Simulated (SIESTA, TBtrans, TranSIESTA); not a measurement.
# Transport through 2 Pd atoms in a Nb chain, part 5 of 5

How does 2 Pd atoms in a Nb chain carry current as the voltage rises? The current runs along the third cell vector; the first and last atoms are layers of the leads.

SIESTA 5.4.2, TranSIESTA 5.4.2 and TBtrans 5.4.2; PBE, numerical atomic orbitals (DZP), PseudoDojo norm-conserving files converted to PSML; Green functions with half-infinite leads (the session's first sound run).

So far, transmission at the Fermi level: step 4 (T(E) at 0 V) 1.40; step 6 (bias 0.1 V) 1.40; step 8 (bias 0.2 V) 1.40; step 10 (bias 0.4 V) 1.39; step 13 (bias 0.7 V) 1.38.

In doubt: a PseudoDojo file used here is known to give poor structures and forces, which bears on pressures, cells, forces and phonons.

### Step 17. The junction at zero bias, case energy shift 0.1 Ry

This step: PBE, numerical atomic orbitals (DZP), PseudoDojo norm-conserving files converted to PSML; open system by non-equilibrium Green functions (TranSIESTA 5.4.2).

System of this step: 2 Pd atoms in a Nb chain. The cell holds 14 atoms: 12 Nb and 2 Pd. Cell: a = 9.000 Å, b = 9.000 Å, c = 33.092 Å, α = 90.0°, β = 90.0°, γ = 90.0°. Regions: left electrode layer, 4 atoms (4 Nb); scattering region, 6 atoms (4 Nb and 2 Pd); right electrode layer, 4 atoms (4 Nb). Vacuum lies along a and b. The structure's axis is c.

Changed here: energy shift 0.1 Ry. The electrode was run again at this level first.

Contents of DEV.fdf:

```
SystemLabel DEV
NumberOfAtoms 14
NumberOfSpecies 2
%block ChemicalSpeciesLabel
  1 41 Nb
  2 46 Pd
%endblock ChemicalSpeciesLabel
LatticeConstant 1.0 Ang
%block LatticeVectors
  9.000000 0.000000 0.000000
  0.000000 9.000000 0.000000
  0.000000 0.000000 33.092000
%endblock LatticeVectors
AtomicCoordinatesFormat Ang
%block AtomicCoordinatesAndAtomicSpecies
  4.500000 4.500000 1.175000 1
  4.500000 4.500000 3.525000 1
  4.500000 4.500000 5.875000 1
  4.500000 4.500000 8.225000 1
  4.500000 4.500000 10.575000 1
  4.500000 4.500000 12.925000 1
  4.500000 4.500000 15.296000 2
  4.500000 4.500000 17.796000 2
  4.500000 4.500000 20.167000 1
  4.500000 4.500000 22.517000 1
  4.500000 4.500000 24.867000 1
  4.500000 4.500000 27.217000 1
  4.500000 4.500000 29.567000 1
  4.500000 4.500000 31.917000 1
%endblock AtomicCoordinatesAndAtomicSpecies
XC.Functional GGA
XC.Authors PBE
PAO.BasisSize DZP
PAO.EnergyShift 0.1 Ry
PAO.SplitNorm 0.15
Mesh.Cutoff 300 Ry
ElectronicTemperature 300 K
Spin non-polarized
MaxSCFIterations 60
SCF.MustConverge true
SCF.DM.Tolerance 0.002
SCF.H.Tolerance 0.03 eV
TS.SCF.DM.Tolerance 0.0001
TS.SCF.H.Tolerance 2.205e-04 Ry
SCF.Mixer.Method Pulay
SCF.Mixer.Weight 0.1
SCF.Mixer.History 10
WriteMullikenPop 1
%block kgrid.MonkhorstPack
  1 0 0 0.0
  0 1 0 0.0
  0 0 5 0.0
%endblock kgrid.MonkhorstPack
%block TS.Elecs
  Left
  Right
%endblock TS.Elecs
%block TS.Elec.Left
  HS ELEC.TSHS
  DM-init bulk
  chemical-potential Left
  semi-inf-direction -A3
  electrode-position 1
  bulk true
  Eta 0.0001 eV
  Out-of-core true
  tbt.Out-of-core false
%endblock TS.Elec.Left
%block TS.Elec.Right
  HS ELEC.TSHS
  DM-init bulk
  chemical-potential Right
  semi-inf-direction +A3
  electrode-position end -1
  bulk true
  Eta 0.0001 eV
  Out-of-core true
  tbt.Out-of-core false
%endblock TS.Elec.Right
%block TS.ChemPots
  Left
  Right
%endblock TS.ChemPots
%block TS.ChemPot.Left
  mu V/2
  contour.eq
    begin
      C-Left
      T-Left
    end
%endblock TS.ChemPot.Left
%block TS.Contour.C-Left
  part circle
  from -100.0 eV + V/2 to -10 kT + V/2
  points 40
  method g-legendre
%endblock TS.Contour.C-Left
%block TS.Contour.T-Left
  part tail
  from prev to inf
  points 10
  method g-fermi
%endblock TS.Contour.T-Left
%block TS.ChemPot.Right
  mu -V/2
  contour.eq
    begin
      C-Right
      T-Right
    end
%endblock TS.ChemPot.Right
%block TS.Contour.C-Right
  part circle
  from -100.0 eV - V/2 to -10 kT - V/2
  points 40
  method g-legendre
%endblock TS.Contour.C-Right
%block TS.Contour.T-Right
  part tail
  from prev to inf
  points 10
  method g-fermi
%endblock TS.Contour.T-Right
TS.Elecs.Neglect.Principal true
TS.Contours.Eq.Pole 2.5 eV
%block TS.Contours.nEq
  neq
%endblock TS.Contours.nEq
%block TS.Contour.nEq.neq
  part line
  from -|V|/2 - 5 kT to |V|/2 + 5 kT
  delta 0.02 eV
  method mid-rule
%endblock TS.Contour.nEq.neq
SaveElectrostaticPotential true
DM.UseSaveDM true
SolutionMethod transiesta
TS.Voltage 0 eV
TS.SCF.dQ.Converge false
TS.Contours.nEq.Eta 0.005 eV
```

The run is started by

```sh
$ OMP_NUM_THREADS=1 mpirun -n 2 siesta DEV.fdf > main.v0.scf0.out
```

The program printed:

```text
[set-up: chosen lines alone; mixer, timer, moment and ruler lines and repeats of a warning are left out throughout]
                           *  WELCOME TO SIESTA  *
reinit: Reading from file DEV.fdf
reinit: System Label: DEV
Semicore shell(s) with  8 electrons included in the valence for Nb
Semicore shell(s) with  8 electrons included in the valence for Pd
# WARNING: This information might be incomplete!
siesta: System type = chain
initatomlists: Number of atoms, orbitals, and projectors:     14   266   252
redata: Spin configuration                          = none
redata: Mesh Cutoff                                 =   300.0000 Ry
redata: Max. number of SCF Iter                     =       60
Total number of electrons:   192.000000
siesta: k-grid: Number of k-points = 3
ts: Voltage                                         =    0.0000 Volts
ts: Electronic temperature                          =  300.000000 K
ts: Solution method                                 =    BTD
ts:           >> Electrodes <<
ts: >> Left
ts:   Semi-infinite direction for electrode         = negative wrt. E3
ts:   Chemical shift                                =    0.000000 eV
ts:   Electronic temperature                        =  300.000000 K
ts:   Bulk H, S in electrode region                 =    T
ts: >> Right
ts:   Semi-infinite direction for electrode         = positive wrt. E3
ts:   Chemical shift                                =    0.000000 eV
ts:   Electronic temperature                        =  300.000000 K
ts:   Bulk H, S in electrode region                 =    T
ts:            >> Residual contour <<
ts:    Number of poles                              =   16
ts:          >> Equilibrium contour <<
 Left principal cell is perfect!
 Right principal cell is perfect!
Attempting to read DM, EDM from TSDE file... Failed...
Attempting to read DM from file... Failed...
transiesta: Initialization run using siesta
InitMesh: MESH = 96 x 96 x 360 = 3317760
InitMesh: Mesh cutoff (required, used) =   300.000   314.456 Ry
[...]
iscf     Eharris(eV)        E_KS(eV)     FreeEng(eV)     dDmax    Ef(eV) dHmax(eV)
   scf:    1   -25929.374560   -26935.410431   -26935.541881  2.180028  5.186839150.606890
   scf:    2   -16837.838506   -24302.884383   -24303.000230  3.111555  2.414397310.622984
   scf:    3   -25128.718347   -26983.539356   -26983.540645  3.105528  4.801615108.580464
   scf:    4   -27463.640957   -27258.115698   -27258.170738  0.586711  4.096095 79.465860
   scf:    5   -27301.848454   -27332.860637   -27332.990838  0.772173  3.164293 73.046216
   scf:    6   -27467.494639   -27458.953950   -27459.043572  0.626187  1.617210 16.933570
   scf:    7   -27413.409322   -27446.765227   -27446.874035  0.517003  0.643375 27.437417
   scf:    8   -27240.342038   -27418.295411   -27418.447496  0.572098  0.075367 29.310253
   scf:    9   -27464.366548   -27443.041112   -27443.199681  0.104035  0.216577 22.625624
   scf:   10   -27487.096726   -27471.990844   -27472.143580  0.201080  0.238127  8.743158
   scf:   11   -27459.140736   -27467.517136   -27467.661643  0.147979  0.228845 16.767511
   scf:   12   -27444.719760   -27459.300357   -27459.456053  0.210653  0.180010 19.438108
   scf:   13   -27422.578633   -27467.594363   -27467.691804  0.486917  0.269025 13.817438
   scf:   14   -27478.256049   -27474.330598   -27474.458789  0.134643  0.270750  9.414562
   scf:   15   -27430.798075   -27465.391181   -27465.544984  0.328875  0.289399 18.132397
   scf:   16   -27472.376354   -27470.341222   -27470.493074  0.113185  0.266401 12.909732
   scf:   17   -27415.264097   -27463.088460   -27463.194237  0.544450  0.301501 16.230100
   scf:   18   -27479.943606   -27477.316535   -27477.471090  0.323797  0.279974  1.843620
   scf:   19   -27470.255968   -27475.462844   -27475.629511  0.137065  0.304349  6.868288
   scf:   20   -27478.162276   -27477.300112   -27477.465669  0.073051  0.303622  1.993426
   scf:   21   -27477.531883   -27477.502957   -27477.665361  0.032680  0.317956  0.306884
   scf:   22   -27477.508765   -27477.508130   -27477.669687  0.005902  0.326702  0.307605
   scf:   23   -27477.501559   -27477.507708   -27477.670020  0.005480  0.323061  0.284883
   scf:   24   -27477.513839   -27477.512902   -27477.674775  0.006977  0.328811  0.185730
[... further lines left out ...]
ts-q:    87.106    51.173     0.796    51.173     0.796 -0.129E+00
ts-scf:    6   -33340.844505   -33340.809025   -33340.809025  0.003632  0.330678  0.996648
ts-q:    87.346    51.173     0.802    51.173     0.802  0.123E+00
ts-scf:    7   -33341.137082   -33341.052008   -33341.052008  0.027252  0.330678  1.125319
ts-q:    87.284    51.173     0.801    51.173     0.801  0.586E-01
ts-scf:    8   -33341.156214   -33341.109592   -33341.109592  0.008710  0.330678  0.607414
ts-q:    87.077    51.173     0.797    51.173     0.797 -0.156E+00
ts-scf:    9   -33341.322213   -33341.324126   -33341.324126  0.027062  0.330678  1.320265
ts-q:    87.279    51.173     0.798    51.173     0.798  0.487E-01
ts-scf:   10   -33340.990357   -33341.191006   -33341.191006  0.026320  0.330678  0.472756
ts-q:    87.229    51.173     0.798    51.173     0.797 -0.257E-02
ts-scf:   11   -33341.231814   -33341.218882   -33341.218882  0.009940  0.330678  0.056800
ts-q:    87.236    51.173     0.798    51.173     0.798  0.427E-02
ts-scf:   12   -33341.176669   -33341.197359   -33341.197359  0.001262  0.330678  0.072010
ts-q:    87.233    51.173     0.798    51.173     0.798  0.174E-02
ts-scf:   13   -33341.183764   -33341.190781   -33341.190781  0.000340  0.330678  0.055774
ts-q:    87.219    51.173     0.798    51.173     0.798 -0.117E-01
ts-scf:   14   -33341.202888   -33341.198322   -33341.198322  0.001674  0.330678  0.045510
ts-q:    87.226    51.173     0.798    51.173     0.798 -0.494E-02
ts-scf:   15   -33341.189068   -33341.193123   -33341.193123  0.000867  0.330678  0.006834
ts-q:    87.226    51.173     0.798    51.173     0.798 -0.543E-02
ts-scf:   16   -33341.190743   -33341.191978   -33341.191978  0.000088  0.330678  0.004387
ts-q:    87.225    51.173     0.798    51.173     0.798 -0.566E-02
ts-scf:   17   -33341.184736   -33341.188378   -33341.188378  0.000090  0.330678  0.000686
SCF Convergence by DM+H criterion
max |DM_out - DM_in|         :     0.0000899766
max |H_out - H_in|      (eV) :     0.0006860802
     Q(TS) - Q(dev)          :    -0.0056592086
SCF cycle converged after 17 iterations
[...]
siesta: E_KS(eV) =           -27477.2662
[...]
Max    2.784537    constrained
[...]
Max    2.784537    constrained
[...]
transiesta: Charge distribution, target =    192.00000
Total charge                  [Q]  :    191.99434
Device                        [D]  :     87.22521
Left                          [E1] :    51.17332
Left                 / device [C1] :     0.79791
Right                         [E2] :    51.17332
Right                / device [C2] :     0.79790
Other                         [O]  :      0.82668
Excess charge                [dQ]  : -5.65921E-03
[...]
siesta: Final energy (eV):
siesta:  Band Struct. =   -4479.956339
siesta:       Kinetic =    8906.372135
siesta:       Hartree =   20684.979634
siesta:         Edftu =       0.000000
siesta:       Eso     =       0.000000
siesta:    Ext. field =       0.000000
siesta:         Exch. =   -5099.459768
siesta:         Corr. =    -348.356048
siesta:     Bulk bias =       0.000000
siesta:   Exch.-corr. =   -5447.815816
siesta:  Ion-electron =  -50541.779269
siesta:       Ion-ion =   -1079.022842
siesta:       Ekinion =       0.000000
siesta: D3 dispersion =       0.000000
siesta:         Total =  -27477.266158
ts:         E-dN  =       0.000000
ts:     Band Stru =   -2128.251476
ts:       Kinetic =    4699.620275
ts:      Ion-elec =  -52198.949629
ts:         Total =  -33341.188378
siesta:         Fermi =       0.330678
siesta: Atomic forces (eV/Ang):
siesta:      1    0.000000   -0.000000    0.078891
siesta:      2   -0.000000    0.000000   -0.027274
siesta:      3    0.000000    0.000000    0.207434
siesta:      4   -0.000000    0.000000   -1.340064
siesta:      5    0.000000   -0.000000    2.176024
siesta:      6    0.000000   -0.000000   -0.461471
siesta:      7    0.000000    0.000000   -2.784514
siesta:      8   -0.000000   -0.000000    2.784537
siesta:      9   -0.000000   -0.000000    0.461555
siesta:     10   -0.000000   -0.000000   -2.176056
siesta:     11    0.000000   -0.000000    1.340047
siesta:     12   -0.000000   -0.000000   -0.207457
siesta:     13    0.000000    0.000000    0.027254
siesta:     14   -0.000000    0.000000   -0.078906
siesta: ----------------------------------------
siesta:    Tot    0.000000   -0.000000   -0.000000
[...]
WARNING: BASIS_ENTHALPY and BASIS_HARRIS_ENTHALPY files are deprecated. They will be removed in future releases.
[...]
Mulliken Atomic Populations:
Atom #   charge [q] valence [e]  Species
     1     0.000000   13.000000  Nb
     2     0.000000   13.000000  Nb
     3    -0.000170   13.000170  Nb
     4     0.014555   12.985445  Nb
     5     0.010090   12.989910  Nb
     6    -0.009770   13.009770  Nb
     7    -0.011880   18.011880  Pd
     8    -0.011880   18.011880  Pd
     9    -0.009768   13.009768  Nb
    10     0.010095   12.989905  Nb
    11     0.014556   12.985444  Nb
    12    -0.000170   13.000170  Nb
    13    -0.000000   13.000000  Nb
    14    -0.000000   13.000000  Nb
--------------------
 Total     0.005659
[...]
dhscf: Vacuum level (max, mean) =    0.746255    0.156753 eV
[...]
Job completed
Job completed
```

Elapsed: 56 s, on 2 MPI ranks of Arm Neoverse V1, shared host; peak memory 0.79 GiB.

The run finished; it serves as a test, and its numbers are not taken as the result.

Side by side:

| quantity | this run | sound run | difference |
| --- | --- | --- | --- |
| excess charge of the open region (e) | -0.00566 | 0.0333 | -0.0390 |

One result that differs is the excess charge of the open region, -0.00566 e against 0.0333 e.

### Step 18. T(E) at 0 V, case energy shift 0.1 Ry

This step: PBE, numerical atomic orbitals (DZP), PseudoDojo norm-conserving files converted to PSML; open system by non-equilibrium Green functions (TBtrans 5.4.2).

Contents of TBT.fdf:

```
TS.Voltage 0 eV
%block TBT.k
  1 0 0 0.0
  0 1 0 0.0
  0 0 1 0.0
%endblock TBT.k
%block TBT.Contour.line
  from -2.0125 eV to 2.0125 eV
  delta 0.025 eV
  method mid-rule
%endblock TBT.Contour.line
TBT.T.Bulk true
TBT.DOS.Gf true
TBT.T.Eig 3
TBT.Elecs.Eta 0.0001 eV
TBT.DOS.A true
TBT.Current.Orb true
%include DEV.fdf
```

The run is started by

```sh
$ OMP_NUM_THREADS=1 mpirun -n 2 tbtrans TBT.fdf > main.v0.tbt0.out
```

The program printed:

```text
[set-up: chosen lines alone; mixer, timer, moment and ruler lines and repeats of a warning are left out throughout]
                           *  WELCOME TO TBtrans  *
reinit: Reading from file TBT.fdf
reinit: System Label: DEV
tbt: Number of transport k-points = 1
tbt: Electronic temperature (reference)             =  300.0000 K
tbt: No applied bias
tbt:           >> Electrodes <<
tbt: >> Left
tbt:   Chemical shift                               =    0.000000 eV
tbt:   Electronic temperature                       =  300.000000 K
tbt:   Electrode self-energy imaginary Eta          =  0.1000E-03 eV
tbt: >> Right
tbt:   Chemical shift                               =    0.000000 eV
tbt:   Electronic temperature                       =  300.000000 K
tbt:   Electrode self-energy imaginary Eta          =  0.1000E-03 eV
ts:              >> TBtrans contour <<
 Left principal cell is perfect!
 Right principal cell is perfect!
Region (6): [A]-device
  [ 5 -- 10 ]
  [ 1 -- 4 ]
  [ 5 -- 6 ]
  [ 11 -- 14 ]
  [ 9 -- 10 ]
Region (4): [TRI] device region
tbt: [memory] sum of electrode and sparse: 1.018 MB
tbt: Estimated file size of DEV.TBT.nc: 4.521 MB
[...]
Currents (ensure entire Fermi function window):
Left -> Right, V [V] / I [A]:  0.00000     V /  0.00000     A
Left -> Right, V [V] / P [W]:  0.00000     V /  0.00000     W
```

Wall time 5.1 s (2 MPI ranks); peak memory 0.21 GiB.

The run finished; it serves as a test, and its numbers are not taken as the result.

The two runs compared:

| quantity | this run | sound run | difference |
| --- | --- | --- | --- |
| transmission at the Fermi level | 1.5337 | 1.4026 | 0.131 |
| open channels of the lead | 5.9925 | 5.9967 | -0.00416 |
| conductance (G₀) | 1.5309 | 1.4024 | 0.129 |
| thermopower (μV/K) | 1.4990 | 1.7201 | -0.221 |

The two runs differ clearly in the thermopower: 1.50 μV/K against 1.72 μV/K.

### Step 19. Outcome

| Quantity | Value |
| --- | --- |
| conductance, first run | 1.40 G₀ |
| current at 0.7 V, first run | 75.0 μA |

The junction conducts 1.40 G0 at zero bias and carries 75.0 μA at 0.7 V. The junction passes 23 % of what the lead's channels allow. At 0.7 V the self-consistent current is 0.99 times what the zero-bias transmission gives. The geometry stands as built, unrelaxed; at zero bias the first case bears forces up to 1.9 eV/Å on atoms away from the electrode layers. No spin polarisation was allowed, although thin structures of Nb and Pd can carry moments. The leads are evenly spaced chains of single atoms, an idealisation: real ones can dimerise or buckle, and some carry moments. Of the session's 17 records, 2 are not shown: repeated electrode runs and relaxations, cycles of the same form as earlier ones, some side tests of settings, or summaries that rest on unsound runs.

[Logs are printed without paths, hosts, clocks, repeated set-up lines and the standing remarks that a program may print on its own settings, such as how far it seeks lower states.]

[Hosts, paths, dates, database ids (printed as entryN), source tags and the programs' standing remarks are cut or masked in the printed files.]

[The hand estimate by Mott's formula is printed only where it lies within 25 % of the full integral.]
